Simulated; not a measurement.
Consider IrS2 (1T sheet).

The cell holds 3 atoms: 1 Ir and 2 S. Cell: a = 3.514 Å, b = 3.514 Å, c = 29.617 Å, α = 90.0°, β = 90.0°, γ = 120.0°. Vacuum lies along c.

```xyz
3
Lattice="0.0000 2.4848 2.4848 2.4848 -2.4848 0.0000 17.0995 17.0995 -17.0995" Properties=species:S:1:pos:R:3
Ir    5.4584    5.4584   -5.4584
S     7.7894    5.3046   -5.3046
S     5.6122    5.6122   -3.1274
```

The structure was relaxed with LDA. The structure was generated from a model, not taken from a measurement. The runs that relaxed it are not among those shown. The program's search for lower electronic states was switched off, so nothing shows that the state found is the lowest. Spin-orbit coupling is left out unless a run names it. PAW set soft_2, made with PBE.

A constrained-RPA run (non-magnetic LDA; Ir d + anion p, bands v9 to c2, 6×6×1 mesh, medium accuracy) builds 11 functions on bands 11 eV wide, with 17.0 electrons in the window. The bare on-site interaction is 14.5 eV and the bare J 0.56 eV.

**Question.** Estimate U, U′ and J.

On the Ir d shell, U = 6.40 eV (44 % of the bare value), U′ = 5.54 eV, J = 0.41 eV.

The parent state is non-magnetic and the interaction static (zero frequency); U depends on the window and the orbitals, so it belongs to this model alone. Spin-orbit coupling, which is strong for atoms this heavy, is left out. A window that holds the anion p bands defines a model with explicit ligands; its U belongs to that model and is not the U of DFT+U.

The run (SCF and constrained RPA, LDA, IrS2, 3 atoms, k-mesh 12×12×1, cutoff 420 eV, screening k-mesh 6×6×1) took 5.7 min on 4 threads of Arm Neoverse V2, shared host.

[Paths, hosts, dates, memory and timing lines, banners, echoed tables and standing remarks are left out of the program output.]

[Logs are printed without paths, hosts, clocks, repeated set-up lines and the standing remarks that a program may print on its own settings, such as how far it seeks lower states.]

[Runs of the session that timed out or met a known fault of the program may be left out.]

[Hosts, paths, dates, database ids (printed as entryN), source tags and the programs' standing remarks are cut or masked in the printed files.]
